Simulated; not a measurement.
**H-capped AlAs nanowire along [111] (40 atoms): a short ab initio trajectory**

How do the atoms of H-capped AlAs nanowire along [111] (40 atoms) move, and what local order do they keep?

Program: an electronic-structure code. Level of theory: Kohn-Sham DFT, PBE, PAW (set soft_2), plane waves. Results are calculated unless marked as measured.

### 1. Starting point

The cell holds 40 atoms: 9 Al, 9 As and 22 H. Its edges and angles: a = 19.586 Å, b = 16.545 Å, c = 9.805 Å, α = 90.0°, β = 90.0°, γ = 90.0°. It derives from AlAs (zinc-blende). Diamond section of size parameter 4.53 Å cut from zinc-blende AlAs (a = 5.661 Å) along [111], 1 period, broken bonds capped with H, 9 Å of vacuum. Regions: wire, 18 atoms (9 Al and 9 As); hydrogen, 22 atoms (22 H). Vacuum lies along a and b. The structure repeats along c.

Before any run, some limits are plain. Caps of real hydrogen don't mimic the fractional bonds of a polar compound, so surface states and strained caps may belong to the model.

### 2. Dynamics started at 600 K

A Nosé–Hoover thermostat steers the temperature while disturbing the dynamics little. The time step is 0.5 fs, short enough for the stretching of bonds to hydrogen.

Input file input.yaml:

```yaml
crystal:
  lattice:
    - [19.58599, 0.0, 0.0]
    - [0.0, 16.5449, 0.0]
    - [0.0, 0.0, 9.80514]
  atoms:
    - { symbol: Al, position: [0.39817, 0.43015, 0.32976] }
    - { symbol: As, position: [0.39761, 0.42983, 0.58202] }
    - { symbol: Al, position: [0.2948, 0.50107, 0.99781] }
    - { symbol: As, position: [0.29508, 0.50346, 0.24879] }
    - { symbol: Al, position: [0.3989, 0.57254, 0.66586] }
    - { symbol: As, position: [0.39702, 0.57162, 0.91272] }
    - { symbol: Al, position: [0.60275, 0.43341, 0.33744] }
    - { symbol: As, position: [0.60176, 0.43112, 0.58181] }
    - { symbol: Al, position: [0.49978, 0.36459, 0.66624] }
    - { symbol: As, position: [0.5, 0.36304, 0.91578] }
    - { symbol: Al, position: [0.50002, 0.50303, 0.99585] }
    - { symbol: As, position: [0.50097, 0.5002, 0.24852] }
    - { symbol: Al, position: [0.50173, 0.64231, 0.33618] }
    - { symbol: As, position: [0.50039, 0.64059, 0.5819] }
    - { symbol: Al, position: [0.60208, 0.57161, 0.6661] }
    - { symbol: As, position: [0.60323, 0.56971, 0.91781] }
    - { symbol: Al, position: [0.70349, 0.50107, 0.99974] }
    - { symbol: As, position: [0.70319, 0.50172, 0.24814] }
    - { symbol: H, position: [0.39824, 0.34207, 0.27901] }
    - { symbol: H, position: [0.3336, 0.38821, 0.63523] }
    - { symbol: H, position: [0.29526, 0.41278, 0.94759] }
    - { symbol: H, position: [0.22856, 0.54747, 0.94551] }
    - { symbol: H, position: [0.29724, 0.58798, 0.29816] }
    - { symbol: H, position: [0.23246, 0.45866, 0.30453] }
    - { symbol: H, position: [0.33191, 0.61616, 0.61067] }
    - { symbol: H, position: [0.39735, 0.65744, 0.96924] }
    - { symbol: H, position: [0.60261, 0.34078, 0.27867] }
    - { symbol: H, position: [0.66572, 0.38911, 0.63284] }
    - { symbol: H, position: [0.49812, 0.27302, 0.61073] }
    - { symbol: H, position: [0.56357, 0.31841, 0.96879] }
    - { symbol: H, position: [0.43764, 0.31923, 0.96519] }
    - { symbol: H, position: [0.56442, 0.6878, 0.27746] }
    - { symbol: H, position: [0.43368, 0.68783, 0.27836] }
    - { symbol: H, position: [0.49906, 0.72656, 0.6342] }
    - { symbol: H, position: [0.66672, 0.61659, 0.61402] }
    - { symbol: H, position: [0.60087, 0.65683, 0.96967] }
    - { symbol: H, position: [0.70509, 0.41186, 0.94604] }
    - { symbol: H, position: [0.76915, 0.5476, 0.94527] }
    - { symbol: H, position: [0.76886, 0.45756, 0.30248] }
    - { symbol: H, position: [0.70473, 0.58852, 0.30003] }
kpoints:
  mp_grid: { grid: [1, 1, 1] }
hamiltonian:
  xc: pbe
scf:
  occupations: { method: fermi_dirac, width: 0.025 }
output:
  forces: true
md:
  timestep: 0.5
  n_steps: 90
  ensemble: nvt_nose_hoover
  temperature: 600
  initial_velocities: maxwell_boltzmann
  seed: 2549
```

Run with:

```sh
$ dft run input.yaml --threads 8 --pin off --max-ram 15872MiB --backend cpu --events-out ev --progress --plain --runs-dir out
```

Numbers of over 12 decimals in the logs are rounded to 6 here.

The log of the run:

```text
Warning: md: disabling space-group detection — thermal motion breaks the input geometry's symmetry, so no spatial operation reduces the k-mesh or symmetrises the density; time reversal is kept, so that k and −k are solved as one point where they differ and the mesh holds both, and exact exchange and, on two spinor components, a DFT+U term hold to it where the run has them: [...]
Engine: dft, x86_64-unknown-linux-gnu
Pseudopotentials: kind: paw
Pseudopotential: Al, paw, valence charge 3, recommended cutoff 420 eV (normal), Al.paw
Pseudopotential: As, paw, valence charge 15, recommended cutoff 420 eV (normal), As.paw
Pseudopotential: H, paw, valence charge 1, recommended cutoff 420 eV (normal), H.paw
[... 5 lines on functional and potentials left out ...]
Crystal: 40 atoms, lattice volume = 3177.338 Å³
Basis set: ecut = 420 eV, 62091 PW (Γ), exchange–correlation on 270×240×144 points (8 copies of the dense FFT grid, shifted against one another)
Bands: 132, of which v1, the nominal top of the filled ones, is band 92 counted from 1 (91 counted from 0)
Symmetry: 1 space group operations
k-points: 1
[... 7 lines on functional and potentials left out ...]
Initial density: superposition of atomic densities (neutral atoms: chi_scale 0, normalization atom), corrected by the library's trained network
Initial wavefunctions: pseudopotential atomic-orbital guess
Functional: x = pbe(κ = 0.804, μ = 0.219515), c = pbe(β = 0.066725)
SCF iter   1: F=—  HF=-48891.111454 eV  |F-HF|=—  |Δ(HF+E_count)|=         —  Δρ=1.67e-3  dr2=2.22e-1  ethr=1.77e-3  ⟨swp⟩=8.0  Hψ=659  notcnv=0  defer=17
preconditioner: auto → Resta (q_TF=auto, 1.697 Å⁻¹)  ε∞=1.5  [insulator: Δε(μ)=3.513 eV  Ē_g=9.178 eV  σ=0.025 eV  W_gap=1.00  n_scr=266 (ndim 8)  ℏωp=6.4 eV  f_vac=0.748  D(μ)=0.00/eV (n_scr^D=0)  ε∞_Penn≈1.5  vacuum switching on, ρ_ref=6.1e-3 e/Å³]
SCF iter   2: F=—  HF=-48891.063556 eV  |F-HF|=—  |Δ(HF+E_count)|=   4.79e-2  Δρ=5.52e-4  dr2=2.02e-2  ethr=1.21e-4  ⟨swp⟩=3.0  Hψ=199  notcnv=0  defer=35
SCF iter   3: F=—  HF=-48891.070131 eV  |F-HF|=—  |Δ(HF+E_count)|=   6.57e-3  Δρ=2.61e-4  dr2=3.28e-3  ethr=1.10e-5  ⟨swp⟩=3.0  Hψ=144  notcnv=0  defer=35
SCF iter   4: F=—  HF=-48891.074582 eV  |F-HF|=—  |Δ(HF+E_count)|=   4.45e-3  Δρ=1.14e-4  dr2=4.39e-4  ethr=1.78e-6  ⟨swp⟩=2.0  Hψ=140  notcnv=0  defer=35
SCF iter   5: F=—  HF=-48891.075778 eV  |F-HF|=—  |Δ(HF+E_count)|=   1.20e-3  Δρ=2.22e-5  dr2=2.57e-5  ethr=2.38e-7  ⟨swp⟩=2.0  Hψ=143  notcnv=0  defer=35
SCF iter   6: F=—  HF=-48891.076034 eV  |F-HF|=—  |Δ(HF+E_count)|=   2.56e-4  Δρ=6.60e-6  dr2=1.61e-6  ethr=1.40e-8  ⟨swp⟩=2.0  Hψ=219  notcnv=0  defer=35
SCF iter   7: F=—  HF=-48891.076037 eV  |F-HF|=—  |Δ(HF+E_count)|=   2.63e-6  Δρ=2.26e-6  dr2=2.37e-7  ethr=8.73e-10  ⟨swp⟩=2.0  Hψ=184  notcnv=0  defer=35
SCF iter   8: F=—  HF=-48891.076037 eV  |F-HF|=—  |Δ(HF+E_count)|=   6.91e-7  Δρ=8.02e-7  dr2=5.30e-8  ethr=2.17e-11  ⟨swp⟩=5.0  Hψ=430  notcnv=0
SCF iter   9: F=-48891.076038 eV  HF=-48891.076038 eV  |F-HF|=6.02e-9  |Δ(HF+E_count)|=   7.15e-8  Δρ=2.39e-7  dr2=2.20e-9  ethr=2.17e-11  ⟨swp⟩=4.0  Hψ=356  notcnv=0
SCF 1 converged in 9 iterations: F = -48891.076038 eV  dr2 = 2.20e-9
  greatest PAW one-centre occupation: 0.999 electrons in one spin orbital (limit 2), on the As atom at site 9 (counted from 0), in its partial waves of l = 2
md step     0: t =     0.00 fs  T =   600.0 K  F+E_penalty+E_count = -48891.07603753 eV  E_kin = 3.024684 eV  conserved = -48888.05135355 eV  (9 SCF iters)
[... from here on, the SCF cycles and remarks between the steps are left out ...]
md step     1: t =     0.50 fs  T =   593.1 K  F+E_penalty+E_count = -48891.04065248 eV  E_kin = 2.989686 eV  conserved = -48888.05096651 eV  (7 SCF iters)
md step     2: t =     1.00 fs  T =   579.5 K  F+E_penalty+E_count = -48890.97191442 eV  E_kin = 2.921528 eV  conserved = -48888.05038831 eV  (7 SCF iters)
md step     3: t =     1.50 fs  T =   561.1 K  F+E_penalty+E_count = -48890.87836032 eV  E_kin = 2.828673 eV  conserved = -48888.04969682 eV  (7 SCF iters)
md step     4: t =     2.00 fs  T =   539.9 K  F+E_penalty+E_count = -48890.77051412 eV  E_kin = 2.721566 eV  conserved = -48888.04897321 eV  (7 SCF iters)
md step     5: t =     2.50 fs  T =   518.0 K  F+E_penalty+E_count = -48890.65955877 eV  E_kin = 2.611314 eV  conserved = -48888.04829823 eV  (4 SCF iters)
md step     6: t =     3.00 fs  T =   497.6 K  F+E_penalty+E_count = -48890.55598185 eV  E_kin = 2.508329 eV  conserved = -48888.04775170 eV  (3 SCF iters)
md step     7: t =     3.50 fs  T =   480.3 K  F+E_penalty+E_count = -48890.46829604 eV  E_kin = 2.421060 eV  conserved = -48888.04739937 eV  (3 SCF iters)
md step     8: t =     4.00 fs  T =   467.2 K  F+E_penalty+E_count = -48890.40204038 eV  E_kin = 2.355019 eV  conserved = -48888.04727018 eV  (3 SCF iters)
md step     9: t =     4.50 fs  T =   458.7 K  F+E_penalty+E_count = -48890.35929650 eV  E_kin = 2.312305 eV  conserved = -48888.04735033 eV  (3 SCF iters)
md step    10: t =     5.00 fs  T =   454.6 K  F+E_penalty+E_count = -48890.33883951 eV  E_kin = 2.291739 eV  conserved = -48888.04759497 eV  (7 SCF iters)
md step    11: t =     5.50 fs  T =   454.2 K  F+E_penalty+E_count = -48890.33682869 eV  E_kin = 2.289546 eV  conserved = -48888.04793965 eV  (4 SCF iters)
md step    12: t =     6.00 fs  T =   456.3 K  F+E_penalty+E_count = -48890.34777951 eV  E_kin = 2.300306 eV  conserved = -48888.04832048 eV  (3 SCF iters)
md step    13: t =     6.50 fs  T =   459.8 K  F+E_penalty+E_count = -48890.36552091 eV  E_kin = 2.317893 eV  conserved = -48888.04869416 eV  (3 SCF iters)
md step    14: t =     7.00 fs  T =   463.4 K  F+E_penalty+E_count = -48890.38394369 eV  E_kin = 2.336225 eV  conserved = -48888.04903340 eV  (3 SCF iters)
md step    15: t =     7.50 fs  T =   466.1 K  F+E_penalty+E_count = -48890.39749121 eV  E_kin = 2.349762 eV  conserved = -48888.04932113 eV  (3 SCF iters)
md step    16: t =     8.00 fs  T =   466.9 K  F+E_penalty+E_count = -48890.40145164 eV  E_kin = 2.353799 eV  conserved = -48888.04954933 eV  (3 SCF iters)
md step    17: t =     8.50 fs  T =   465.1 K  F+E_penalty+E_count = -48890.39214916 eV  E_kin = 2.344663 eV  conserved = -48888.04971225 eV  (3 SCF iters)
md step    18: t =     9.00 fs  T =   460.2 K  F+E_penalty+E_count = -48890.36711883 eV  E_kin = 2.319900 eV  conserved = -48888.04979960 eV  (3 SCF iters)
md step    19: t =     9.50 fs  T =   452.0 K  F+E_penalty+E_count = -48890.32530988 eV  E_kin = 2.278470 eV  conserved = -48888.04979676 eV  (3 SCF iters)
md step    20: t =    10.00 fs  T =   440.6 K  F+E_penalty+E_count = -48890.26730141 eV  E_kin = 2.220959 eV  conserved = -48888.04969542 eV  (7 SCF iters)
md step    21: t =    10.50 fs  T =   426.4 K  F+E_penalty+E_count = -48890.19543735 eV  E_kin = 2.149706 eV  conserved = -48888.04949839 eV  (4 SCF iters)
md step    22: t =    11.00 fs  T =   410.4 K  F+E_penalty+E_count = -48890.11373761 eV  E_kin = 2.068708 eV  conserved = -48888.04922657 eV  (4 SCF iters)
md step    23: t =    11.50 fs  T =   393.4 K  F+E_penalty+E_count = -48890.02750375 eV  E_kin = 1.983228 eV  conserved = -48888.04891827 eV  (3 SCF iters)
[...]
md step    83: t =    41.50 fs  T =   486.9 K  F+E_penalty+E_count = -48890.39695239 eV  E_kin = 2.454599 eV  conserved = -48888.04838842 eV  (3 SCF iters)
md step    84: t =    42.00 fs  T =   473.2 K  F+E_penalty+E_count = -48890.32537064 eV  E_kin = 2.385681 eV  conserved = -48888.04816242 eV  (3 SCF iters)
md step    85: t =    42.50 fs  T =   461.3 K  F+E_penalty+E_count = -48890.26275480 eV  E_kin = 2.325724 eV  conserved = -48888.04790507 eV  (3 SCF iters)
md step    86: t =    43.00 fs  T =   452.0 K  F+E_penalty+E_count = -48890.21304594 eV  E_kin = 2.278652 eV  conserved = -48888.04764396 eV  (3 SCF iters)
md step    87: t =    43.50 fs  T =   446.0 K  F+E_penalty+E_count = -48890.18008707 eV  E_kin = 2.248257 eV  conserved = -48888.04744689 eV  (3 SCF iters)
md step    88: t =    44.00 fs  T =   443.8 K  F+E_penalty+E_count = -48890.16661629 eV  E_kin = 2.237219 eV  conserved = -48888.04739030 eV  (3 SCF iters)
md step    89: t =    44.50 fs  T =   445.5 K  F+E_penalty+E_count = -48890.17311598 eV  E_kin = 2.245995 eV  conserved = -48888.04752134 eV  (3 SCF iters)
md step    90: t =    45.00 fs  T =   450.7 K  F+E_penalty+E_count = -48890.19715734 eV  E_kin = 2.272188 eV  conserved = -48888.04782674 eV  (7 SCF iters)
SCF converged after 7 iterations
Free energy (F): -48890.197157 eV
Harris-Foulkes:  -48890.197157 eV  (|F-HF|=2.34e-9)
Internal energy: -48890.197157 eV  (E = F + TS)
E sigma→0 (E₀):  -48890.197157 eV
Fermi energy:    -2.770655 eV
--- Per-component energies (eV) ---
  E_band       = -4237.588767
  E_kinetic    = 1402.500063
  E_local      = -72879.703786  (includes V_loc(G=0)·N_el)
  E_nonlocal   = -5903.710650
  E_hartree    = 36158.052491
  E_xc         = -1248.353289
  E_vxc        = -1201.880664  (∫ρ·V_xc dr)
  E_paw        = -20741.772966  (= ΣΔE_a)
  E_vpaw       = 2029.122932  (= ΣTr[D̂ρ^β])
  E_aug_tail   = -0.025478  (compensation charges beyond the density's cutoff)
  E_ewald      = 14322.816458
  E_smearing   = -0.000000  (= −TS)
  E_closure    = -0.000000  (closes the sum)
  Σ components = -48890.197157   (vs F -48890.197157, Δ=0.00e0)
--- Forces (eV/Å), atoms counted from 1 ---
  atom   1  Al    -0.13807889     0.45230374    -0.43021750
  atom   2  As     0.99662023    -0.97161504    -0.29032119
  atom   3  Al    -0.13743573    -1.42900606     0.25344216
  atom   4  As     0.44537133    -1.36144446    -1.07681782
  atom   5  Al    -0.22514129     0.57159415     0.23628086
  atom   6  As    -0.42539199     0.42701373    -0.29472916
  atom   7  Al     0.53764913    -1.13841255    -0.56617589
  atom   8  As    -1.13059567    -0.40027035     0.04347106
  atom   9  Al     0.55379032     1.35921004     0.15520781
  atom  10  As     0.98465070     0.21339312    -0.45043475
  atom  11  Al    -0.15986266    -0.33662387    -0.43836901
  atom  12  As     0.06495519    -0.18692178     1.26998756
  atom  13  Al     0.89443197     0.26706661     0.06689260
  atom  14  As    -0.44117537     0.10222777    -0.60310452
[...]
atom  39  H     -0.36024065     0.40939446    -0.97431613
  atom  40  H     -0.43210882    -0.02106789    -0.41342614
  max |Σ_I F_I| component: 3.31e-5 eV/Å
--- MD trajectory: 90 steps, t = 0.0 → 45.0 fs ---
  final state: T = 450.7 K   F+E_penalty+E_count = -48890.19715734 eV   E_kin = 2.272188 eV
  conserved energy: peak-to-peak 4.468e-3 eV (1.117e-4 eV/atom) over 45.0 fs
```

Wall time 2.1 min (8 threads of AMD EPYC 9R45, shared host); peak memory 2.3 GiB; 14 min of CPU time.

The program notes that it switched symmetry off.

Rows from the run:

```
time (fs)  T (K)  potential (meV/atom)  conserved (meV/atom)
      0.0    600                   0.0                  0.00
      3.0    498                  13.0                  0.09
      6.0    456                  18.2                  0.08
      9.0    460                  17.7                  0.04
     12.0    377                  28.3                  0.07
     15.0    349                  31.9                  0.09
     18.0    406                  24.8                  0.03
     21.0    375                  29.0                  0.10
     24.0    429                  22.3                  0.05
     27.0    459                  18.8                  0.08
     30.0    523                  10.9                  0.03
     33.0    505                  13.6                  0.08
     36.0    535                  10.2                  0.04
     39.0    556                   8.0                  0.04
     42.0    473                  18.8                  0.08
     45.0    451                  22.0                  0.09
```

Mean square displacement from the first frame to the last: Al 0.064 Å², As 0.017 Å², H 0.24 Å².

Positions (Å) and forces (eV/Å) at 45.0 fs:

```xyz
40
Lattice="19.586 0.000 0.000 0.000 16.545 0.000 0.000 0.000 9.805" Properties=species:S:1:pos:R:3:forces:R:3 pbc="T T T"
Al    7.708    6.902    3.160   -0.138    0.452   -0.430
As    7.867    7.111    5.674    0.997   -0.972   -0.290
Al    5.548    8.351    9.768   -0.137   -1.429    0.253
As    5.715    8.426    2.525    0.445   -1.361   -1.077
Al    7.744    9.428    6.595   -0.225    0.572    0.236
As    7.728    9.421    9.107   -0.425    0.427   -0.295
Al   11.766    7.013    3.150    0.538   -1.138   -0.566
As   11.933    7.265    5.647   -1.131   -0.400    0.043
Al    9.939    5.593    6.394    0.554    1.359    0.155
As    9.878    6.017    8.965    0.985    0.213   -0.450
Al    9.773    8.359    9.934   -0.160   -0.337   -0.438
As    9.728    8.264    2.465    0.065   -0.187    1.270
Al    9.819   10.752    3.180    0.894    0.267    0.067
As    9.757   10.619    5.773   -0.441    0.102   -0.603
Al   11.852    9.613    6.512    1.007    0.496   -0.164
As   11.702    9.444    8.987    0.518    0.354    0.221
Al   13.941    8.431    9.625    0.620   -0.526   -0.006
As   13.847    8.214    2.380    0.409   -0.603    1.039
H     7.350    5.543    2.276    0.273    0.508    0.644
H     6.696    6.207    5.975   -0.229    0.053    0.367
H     5.890    6.700    9.627    0.190    0.773    0.067
H     4.067    8.458    9.132    0.277    0.632    0.056
H     5.543    9.735    3.145   -0.195    0.863    0.656
H     4.499    7.647    2.988   -0.075    0.217    0.143
H     6.449   10.220    6.106   -0.081   -0.134   -0.090
H     7.843   10.931    9.486   -0.047   -0.691   -0.200
H    12.018    5.316    2.415   -0.351    1.708    0.822
H    13.296    6.857    6.160    0.012   -0.266   -0.036
H    10.127    4.139    5.813   -0.127   -0.117    0.025
H    10.284    5.022   10.042    0.393    0.048   -0.176
H     8.521    5.544    9.022   -1.834   -0.306    0.188
H    11.291   11.511    3.036   -0.418   -0.514   -0.057
H     8.729   11.368    2.198   -0.363    0.060    0.197
H     9.652   12.038    6.383    0.049   -0.487   -0.186
H    13.286   10.442    6.222   -0.782   -0.454    0.049
H    11.397   10.860    9.504    0.289   -0.206   -0.137
H    13.736    6.905    9.067   -0.171    0.330    0.208
H    15.420    9.005    9.338   -0.390    0.303   -0.118
H    14.767    7.218    3.210   -0.360    0.409   -0.974
H    14.318    9.348    3.309   -0.432   -0.021   -0.413
```

The mean square displacement by time lag:

```
time lag (fs)  Al (Å²)  As (Å²)   H (Å²)
         0.50   1.5e-5   7.6e-6   2.8e-4
         1.00   6.0e-5   3.0e-5  0.00110
         2.00   2.4e-4   1.2e-4  0.00435
         3.00   5.3e-4   2.6e-4  0.00955
         5.00  0.00144   7.0e-4   0.0248
         6.00  0.00205   9.8e-4   0.0342
         6.50  0.00238  0.00113   0.0392
         7.50  0.00312  0.00146   0.0495
         8.50  0.00393  0.00180   0.0601
         9.50  0.00482  0.00217   0.0707
        10.50  0.00577  0.00254   0.0812
        12.00  0.00734  0.00313   0.0964
        13.00  0.00846  0.00353    0.106
        14.00  0.00965  0.00394    0.116
        15.00   0.0109  0.00436    0.126
        16.00   0.0122  0.00479    0.137
        17.00   0.0136  0.00523    0.147
        17.50   0.0143  0.00545    0.152
        19.50   0.0173  0.00635    0.174
        20.50   0.0189  0.00680    0.185
        21.50   0.0205  0.00725    0.195
        22.50   0.0222  0.00770    0.205
```

The drift taken off is the plain mean over atoms, not the centre of mass, so with hydrogen in the cell the heavy atoms' values at short lags are too large.

Over the second half of 45 fs the temperature averages 492 K with swings of 45 K r.m.s. The conserved energy stays within 0.11 meV/atom, peak to peak. From first frame to last H has the largest mean square displacement, 0.24 Å² at the end; the farthest move is 0.96 Å. The mean temperature of 492 K lies well off the 600 K of the input, so the thermostat hasn't yet brought the run to equilibrium. The run spans 0.04 ps, too short for its means to be equilibrium values.

(Continued in part 2 of 2.)

[Logs are printed without paths, hosts, clocks, repeated set-up lines and the standing remarks that a program may print on its own settings, such as how far it seeks lower states.]

[Hosts, paths, dates, database ids (printed as entryN), source tags and the programs' standing remarks are cut or masked in the printed files.]
